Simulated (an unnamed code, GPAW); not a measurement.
# Ballistic transport through a Na chain with a C atom bridging one bond, from relaxation to T(E), part 2 of 4

How well does a Na chain with a C atom bridging one bond conduct once its atoms have relaxed, and how much do cheaper levels lose?

GPAW 26.7.0 and the unnamed code; unnamed-code plane waves; relaxation of the junction with the lead ends held (the session's first sound run).

So far. Step 2 (Relaxing the atoms): The relaxation lowered the energy of the cell by 1.47 eV.

**3. Plane-wave reference (PBE)**

A plane-wave run comes first: its basis does not favour the atoms, so it serves as the reference for the orbital bases.

This step: unnamed-code plane waves; Landauer transmission by layers, zero bias (unnamed code).

Contents of input.yaml:

```yaml
crystal:
  lattice:
    - [9.0, 0.0, 0.0]
    - [0.0, 9.0, 0.0]
    - [0.0, 0.0, 46.4]
  atoms:
    - { symbol: Na, position: [0.5, 0.5, 0.0355603448] }
    - { symbol: Na, position: [0.5, 0.5, 0.1066810345] }
    - { symbol: Na, position: [0.5, 0.5, 0.1778017241] }
    - { symbol: Na, position: [0.5, 0.5, 0.2489224138] }
    - { symbol: Na, position: [0.5, 0.5, 0.3200431034] }
    - { symbol: Na, position: [0.5128975634, 0.4743331838, 0.4159589257] }
    - { symbol: Na, position: [0.300889886, 0.7025769601, 0.4666399792] }
    - { symbol: C, position: [0.4761608123, 0.5069479991, 0.4658203989] }
    - { symbol: Na, position: [0.517807896, 0.4656793286, 0.5154392694] }
    - { symbol: Na, position: [0.4947547497, 0.4930379269, 0.6028213574] }
    - { symbol: Na, position: [0.5, 0.5, 0.6799568966] }
    - { symbol: Na, position: [0.5, 0.5, 0.7510775862] }
    - { symbol: Na, position: [0.5, 0.5, 0.8221982759] }
    - { symbol: Na, position: [0.5, 0.5, 0.8933189655] }
    - { symbol: Na, position: [0.5, 0.5, 0.9644396552] }
kpoints:
  mp_grid: { grid: [1, 1, 2] }
hamiltonian:
  xc: pbe
scf:
  occupations: { method: fermi_dirac, width: 0.1 }
output:
  transmission:
    leads: [[0, 1]]
    e_range: [-2, 2]
    de: 0.025
    kmesh: [1, 1]
    reduced_basis: true
  write_potential: true
  write_density: true
  volumetric_format: npy
  elf: true
```

Command:

```sh
$ dft run input.yaml --threads 4 --pin off --max-ram 8192MiB --backend cpu --events-out ev --progress --plain --runs-dir out
```

Numbers of over 12 decimals in the logs are rounded to 6 here.

The program printed:

```text
[...]
Crystal: 15 atoms, lattice volume = 3758.400 Å³
Basis set: ecut = 420 eV, 73327 PW (Γ)
Bands: 80, of which v1, the nominal top of the filled ones, is band 65 counted from 1 (64 counted from 0)
Symmetry: 1 space group operations
[...]
k-points: 2
[...]
SCF iter   1: F=—  HF=-21047.695064 eV  |F-HF|=—  |Δ(HF+E_count)|=         —  Δρ=2.76e-3  dr2=1.07e0  ethr=1.77e-3  ⟨swp⟩=20.0  Hψ=899  notcnv=0
[...]
SCF iter  12: F=-21047.686447 eV  HF=-21047.686447 eV  |F-HF|=1.68e-8  |Δ(HF+E_count)|=   1.51e-8  Δρ=5.62e-7  dr2=2.84e-8  ethr=7.69e-11  ⟨swp⟩=3.5  Hψ=346  notcnv=0
SCF 1 converged in 12 iterations: F = -21047.686447 eV  dr2 = 2.84e-8
[...]
transmission: 59 of 354 steps passed
transmission: 118 of 354 steps passed
[...]
transmission: 354 of 354 steps passed
WARN: The output density's exchange-correlation potential varies sharply where the density is thin. Do not read a vacuum level from v_tot or v_xc, or from such a field of the output density. On a cell that repeats whose density bears no net charge and no dipole along the vacuum's axis use v_es (v_loc + v_h of the components); under efield.dipole_correction with no amplitude use v_es + v_field, which holds any externa [...]
SCF converged after 12 iterations
Free energy (F): -21047.686447 eV
[...]
Internal energy: -21047.208260 eV  (E = F + TS)
E sigma→0 (E₀):  -21047.447354 eV
Entropy (-TS):   -0.478187 eV (-31.879 meV/atom)
Fermi energy:    -2.280287 eV
[...]
--- Band table (eV) ---
  k-point 0: bands = [... 61 lower, -2.7143, -2.5960, -2.5030, -2.2910, -2.2331, -2.1486, -1.7227, -1.6510, ... 11 higher]
  k-point 1: bands = [... 61 lower, -2.7788, -2.5186, -2.5068, -2.3836, -2.2329, -2.0275, -1.8948, -1.4139, ... 11 higher]
--- Transmission ---
  basis      : 717 plane waves across, 59 finite elements along
  points     : 1, standing for a mesh of 1 x 1
  filling    : by the input's occupations and mesh, since the crystals that have channels conduct as metals do. If one of these is a semiconductor, that mesh has misplaced its level
  energies   : 161 from -2.000000 to 2.000000 eV about the Fermi level, 0.025000 eV apart; the leads are filled to 0.000000 eV, and channels, transmission and decay are at 0.000000 eV
  crystal 0  : Na1, at the sites [0, 1], period 3.3000 Å, over 33.00 Å; its Hamiltonian steps by up to 13.6 meV
    offset         : up to 0.0000 Å between an atom of the period and one for which it stands
    filled         : 9.5 meV over the level at which it is neutral
    channels       : 1.000000e0 a spin
    conductance    : 9.5655e13 S/m² at 300 K; may be off by some 0.0 % by where its bands' edges are placed, 0.0 % from the distance to neutral
  junction   : crystal 0 to crystal 0, 0.00 to 43.10 Å
    transmission   : 3.701744e-1 a spin
    error estimate : 3.713223e-5 a spin from the reduction of the transverse basis, at the most 1.656777e-3 at -0.225000 eV
    conductance    : 3.5348e13 S/m² at 300 K (3.5349e13 on every other energy)
    error estimate : 0.0 % from the energy spacing and 0.0 % from band edges of the leads and from resonances (wavevectors taken as independent; lower de), 0.0 % from the reduction of the transverse basis, 2.3 % from the steps of its leads' Hamiltonians or their offsets (lay more layers), 0.7 % from the distance to neutral
    resistance     : 1.7836e-2 Ω µm² beyond half of each lead's own
```

The job ended after 89 s (4 threads of Arm Neoverse V2, shared host; peak memory 3.3 GiB; 4.2 min of CPU time).

This step gave:

```yaml
free_energy: -21047.6864 eV
lead_level: 0 eV from the Fermi level
transmission_at_the_fermi_level_one_spin: 0.3702
open_channels_of_the_lead_at_the_fermi_level_one_spin: 1
step_of_the_potential_along_the_lead: 13.6 meV
offset_of_the_lead: 0 Å
filling_of_the_lead_less_its_bulk_value_in_size: 9.5 meV
conductance: 0.3695 G₀
```

One spin. Table of transmission, zone mean by energy, zero at the Fermi level:

| energy (eV) | transmission, zone mean |
| --- | --- |
| -2.000 | 0 |
| -1.900 | 0 |
| -1.800 | 0 |
| -1.700 | 0 |
| -1.600 | 0 |
| -1.500 | 0 |
| -1.400 | 0 |
| -1.300 | 0 |
| -1.200 | 0 |
| -1.100 | 0 |
| -1.000 | 0 |
| -0.900 | 0 |
| -0.800 | 0.0130 |
| -0.700 | 0.280 |
| -0.650 | 0.962 |
| -0.600 | 0.674 |
| -0.500 | 0.326 |
| -0.400 | 0.288 |
| -0.300 | 0.324 |
| -0.250 | 0.410 |
| -0.200 | 0.240 |
| -0.100 | 0.338 |
| 0.000 | 0.370 |
| 0.100 | 0.391 |
| 0.200 | 0.432 |
| 0.300 | 0.499 |
| 0.400 | 0.600 |
| 0.500 | 0.726 |
| 0.600 | 0.847 |
| 0.700 | 0.931 |
| 0.800 | 0.973 |
| 0.900 | 0.988 |
| 1.000 | 0.991 |
| 1.100 | 0.985 |
| 1.200 | 0.955 |
| 1.300 | 0.855 |
| 1.400 | 0.624 |
| 1.500 | 0.326 |
| 1.600 | 0.124 |
| 1.700 | 0.0376 |
| 1.800 | 0.0170 |
| 1.900 | 0.0372 |
| 2.000 | 0.0765 |

One spin. Table of open channels, zone mean by energy, zero at the Fermi level:

| energy (eV) | open channels, zone mean |
| --- | --- |
| -1.000 | 0 |
| -0.800 | 1 |
| -0.600 | 1 |
| -0.400 | 1 |
| -0.200 | 1 |
| 0.000 | 1 |
| 0.200 | 1 |
| 0.400 | 1 |
| 0.600 | 1 |
| 0.800 | 1 |
| 1.000 | 1 |
| 1.200 | 1 |
| 1.400 | 1 |
| 1.600 | 1 |
| 1.800 | 3 |
| 2.000 | 3 |

Crystal 0, spin -, k parallel (0, 0); distinct values, listed up to 1.5 1/Å. Im kz of the slowest decaying states against energy, zero at the Fermi level:

| energy (eV) | decay 1 (Å⁻¹) | decay 2 (Å⁻¹) | decay 3 (Å⁻¹) | decay 4 (Å⁻¹) |
| --- | --- | --- | --- | --- |
| -2.0000 | 0.530 | 1.02 | 1.08 | 1.16 |
| -1.7500 | 0.467 | 0.982 | 1.05 | 1.13 |
| -1.5000 | 0.394 | 0.947 | 1.02 | 1.10 |
| -1.2500 | 0.304 | 0.910 | 0.990 | 1.07 |
| -1.0000 | 0.170 | 0.872 | 0.958 | 1.04 |
| -0.7500 | 0.832 | 0.924 | 1.01 | 1.16 |
| -0.5000 | 0.789 | 0.889 | 0.977 | 1.13 |
| -0.2500 | 0.745 | 0.853 | 0.942 | 1.10 |
| 0.0000 | 0.698 | 0.814 | 0.907 | 1.07 |
| 0.2500 | 0.647 | 0.774 | 0.870 | 1.04 |
| 0.5000 | 0.592 | 0.732 | 0.831 | 1.00 |
| 0.7500 | 0.531 | 0.687 | 0.791 | 0.970 |
| 1.0000 | 0.463 | 0.638 | 0.748 | 0.935 |
| 1.2500 | 0.382 | 0.585 | 0.703 | 0.899 |
| 1.5000 | 0.279 | 0.527 | 0.655 | 0.862 |
| 1.7500 | 0.0990 | 0.461 | 0.603 | 0.823 |
| 2.0000 | 0.385 | 0.545 | 0.782 | 0.860 |

Crystal 0, spin -, k parallel (0, 0). The Re kz of states that move upwards by energy, zero at the Fermi level:

| energy (eV) | channel 1 (Å⁻¹) | channel 2 (Å⁻¹) | channel 3 (Å⁻¹) |
| --- | --- | --- | --- |
| -0.900 | - | - | - |
| -0.800 | 0.149 | - | - |
| -0.700 | 0.219 | - | - |
| -0.600 | 0.271 | - | - |
| -0.500 | 0.315 | - | - |
| -0.400 | 0.354 | - | - |
| -0.300 | 0.389 | - | - |
| -0.200 | 0.421 | - | - |
| -0.100 | 0.451 | - | - |
| 0.000 | 0.479 | - | - |
| 0.100 | 0.505 | - | - |
| 0.200 | 0.531 | - | - |
| 0.300 | 0.555 | - | - |
| 0.400 | 0.578 | - | - |
| 0.500 | 0.601 | - | - |
| 0.600 | 0.623 | - | - |
| 0.700 | 0.644 | - | - |
| 0.800 | 0.664 | - | - |
| 0.900 | 0.685 | - | - |
| 1.000 | 0.704 | - | - |
| 1.100 | 0.723 | - | - |
| 1.200 | 0.742 | - | - |
| 1.300 | 0.761 | - | - |
| 1.400 | 0.779 | - | - |
| 1.500 | 0.797 | - | - |
| 1.600 | 0.816 | - | - |
| 1.700 | 0.834 | - | - |
| 1.800 | 0.0617 | 0.0617 | 0.852 |
| 1.900 | 0.176 | 0.176 | 0.871 |
| 2.000 | 0.241 | 0.241 | 0.892 |

Electrostatic potential energy of an electron (with the applied field's), less the Fermi level, planar mean against z:

| z (Å) | electrostatic potential energy of an electron (with the applied field's), less the Fermi level, planar mean (eV) |
| --- | --- |
| 0 | 2.91 |
| 1 | 2.48 |
| 2 | 1.98 |
| 3 | 2.87 |
| 4 | 2.70 |
| 5 | 1.60 |
| 6 | 2.77 |
| 7 | 2.86 |
| 8 | 1.81 |
| 9 | 2.56 |
| 10 | 2.87 |
| 11 | 2.31 |
| 12 | 2.17 |
| 13 | 2.92 |
| 14 | 2.65 |
| 15 | 1.58 |
| 16 | 2.63 |
| 17 | 2.77 |
| 18 | 2.53 |
| 19 | 1.57 |
| 20 | 2.38 |
| 21 | 2.33 |
| 22 | 1.52 |
| 23 | 2.54 |
| 24 | 1.38 |
| 25 | 2.51 |
| 26 | 2.81 |
| 27 | 2.60 |
| 28 | 1.53 |
| 29 | 2.77 |
| 30 | 2.96 |
| 31 | 2.32 |
| 32 | 2.14 |
| 33 | 2.88 |
| 34 | 2.65 |
| 35 | 1.69 |
| 36 | 2.82 |
| 37 | 2.81 |
| 38 | 1.66 |
| 39 | 2.65 |
| 40 | 2.89 |
| 41 | 2.16 |
| 42 | 2.33 |
| 43 | 2.90 |
| 44 | 2.56 |
| 45 | 1.80 |
| 46 | 2.84 |

The valence density, planar mean by z:

| z (Å) | valence density, planar mean (e/Å³) |
| --- | --- |
| 0 | 0.00436 |
| 1 | 0.0130 |
| 2 | 0.0682 |
| 3 | 0.00436 |
| 4 | 0.00538 |
| 5 | 0.136 |
| 6 | 0.00485 |
| 7 | 0.00452 |
| 8 | 0.0974 |
| 9 | 0.00838 |
| 10 | 0.00419 |
| 11 | 0.0233 |
| 12 | 0.0425 |
| 13 | 0.00468 |
| 14 | 0.00698 |
| 15 | 0.122 |
| 16 | 0.00325 |
| 17 | 0.00204 |
| 18 | 0.00212 |
| 19 | 0.0821 |
| 20 | 0.0119 |
| 21 | 0.0357 |
| 22 | 0.101 |
| 23 | 0.00931 |
| 24 | 0.132 |
| 25 | 0.00306 |
| 26 | 0.00270 |
| 27 | 0.00454 |
| 28 | 0.140 |
| 29 | 0.00476 |
| 30 | 0.00394 |
| 31 | 0.0235 |
| 32 | 0.0427 |
| 33 | 0.00434 |
| 34 | 0.00663 |
| 35 | 0.122 |
| 36 | 0.00458 |
| 37 | 0.00453 |
| 38 | 0.124 |
| 39 | 0.00636 |
| 40 | 0.00436 |
| 41 | 0.0428 |
| 42 | 0.0246 |
| 43 | 0.00434 |
| 44 | 0.00887 |
| 45 | 0.0976 |
| 46 | 0.00443 |

Electrostatic potential energy in the ca plane at fractional y = 0.493, with atoms of Na and C within 0.2 Å of it. With pseudopotentials it is smooth inside the atoms' cores, unlike the true potential.

Values in eV, 13 rows by 16 columns, each cell a mean:
```
  1   1   1   1   1   1   1   1   1   1   1   1   1   1   1   1
  1   1   1   1   1   0   0   1   1   1   1   0   0   1   1   1
  1   1   1   0   0   0   0   0   1   1   1   0   0   0   1   1
  0   0   0   0   0   0  -1   0   1   1   1  -1  -1   0   0   0
 -1  -1  -3  -2   0  -1  -4  -3   1   1   0  -4  -2   0  -1  -3
 -3  -4 -21  -6  -1  -2 -17 -16  -1  -7  -2 -24  -8  -1  -3 -18
 -4  -7 -33 -11  -1  -2 -22 -21 -11 -30  -4 -29 -10  -1  -5 -32
 -2  -3 -13  -4   0  -1  -6  -5  -4 -17   0  -6  -3   0  -3 -14
  0   0  -2  -1   0   0  -1   0   1   1   1   0   0   0  -1  -2
  1   0   0   0   0   0   0   1   1   1   1   1   0   1   0   0
  1   1   1   1   1   1   1   1   1   1   1   1   1   1   1   1
  1   1   1   1   1   1   1   1   1   0   1   1   1   1   1   1
  1   1   1   1   1   1   1   1   1   1   1   1   1   1   1   1
```
Columns run along c (16.0 Å, from fractional 0.27 to 0.61 of the cell; values clipped at the 3rd and 97th percentile), rows up along a (9.0 Å). Atoms in or near the plane, at fractional coordinates: Na at (0.32, 0.50), Na at (0.42, 0.51), C at (0.47, 0.48), Na at (0.60, 0.49).

Valence density in the ca plane at fractional y = 0.493, with atoms of Na and C within 0.2 Å of it. It is the smooth field of the valence electrons, not physical close to the nuclei.

Ten steps, logarithmic in the rise over the least value, from '0' (0 e/Å³) to '9' (15 e/Å³), each cell a mean:
```
00000000000000000000000000000000000000000000
00000000000000000000000000000000000000000000
00000000000000000000000000000000000000000000
00000000000000000000000000000000000000000000
00000000000000000000000000000000000000000000
00000000000000000000000000000000000000000000
00000000000000000000000000000000000000000000
00000000000000000000000000000000000000000000
00000000000000000000000000000000000000000000
00000122100000000134200112110024410000000112
10001477410000000488621233321158841000001377
10001699710000001599722345532269951000001699
10001599610000000378622355542147730000001699
00000255200000000123211344431112210000000256
00000010000000000000001123221000000000000011
00000000000000000000000011110000000000000000
00000000000000000000000000000000000000000000
00000000000000000000000000000000000000000000
00000000000000000000000000000000000000000000
00000000000000000000000000000000000000000000
00000000000000000000000000000000000000000000
00000000000000000000000000000000000000000000
00000000000000000000000000000000000000000000
00000000000000000000000000000000000000000000
```
Columns run along c (16.0 Å, from fractional 0.27 to 0.61 of the cell), rows up along a (9.0 Å). Atoms in or near the plane, at fractional coordinates: Na at (0.32, 0.50), Na at (0.42, 0.51), C at (0.47, 0.48), Na at (0.60, 0.49).

ELF in the ca plane at fractional y = 0.493, with atoms of Na and C within 0.2 Å of it. It is the smooth field of the valence electrons, not physical close to the nuclei.

Ten even steps from '0' (0.00) to '9' (0.97), each cell a mean:
```
12234454432100000000000000000000000001123444
22345566543211000000000000000000000011344555
34567777765422110000000000000000000124466777
56778888877543221100000000000000012345678888
78899999988764432110000000000000123467889999
89999999999876543211110000000001124578899999
89999988899987653110111111111100013688999888
79998522368998741000012333332100001489997533
38983000015898620000003555553000000279972000
05850122101798510144203777774024420169830022
02720455410598400455513888884145551059710355
12611534520488401543514885795144551049601543
02621555510588400455405872596135540059601544
03830245201698510133116875787202210169710355
16961000003888620000026777776310000379840011
59996200137887642101245555555421012578973100
89999765688876443223344443344433223468998644
89999999998764322233333322233333222346889988
88999999987642211222332222222222211234688999
67888998876421111112222222222221111113467888
45677887764211000011111111111111000012346777
23456666543210000000001111111000000001234566
12344555432100000000000000000000000001123455
12234444432100000000000000000000000000123444
```
Columns run along c (16.0 Å, from fractional 0.27 to 0.61 of the cell), rows up along a (9.0 Å). Atoms in or near the plane, at fractional coordinates: Na at (0.32, 0.50), Na at (0.42, 0.51), C at (0.47, 0.48), Na at (0.60, 0.49).

T at the Fermi level is 0.370 of 1 open channels a spin.

(Continued in part 3 of 4.)

[Logs are printed without paths, hosts, clocks, repeated set-up lines and the standing remarks that a program may print on its own settings, such as how far it seeks lower states.]

[Hosts, paths, dates, database ids (printed as entryN), source tags and the programs' standing remarks are cut or masked in the printed files.]
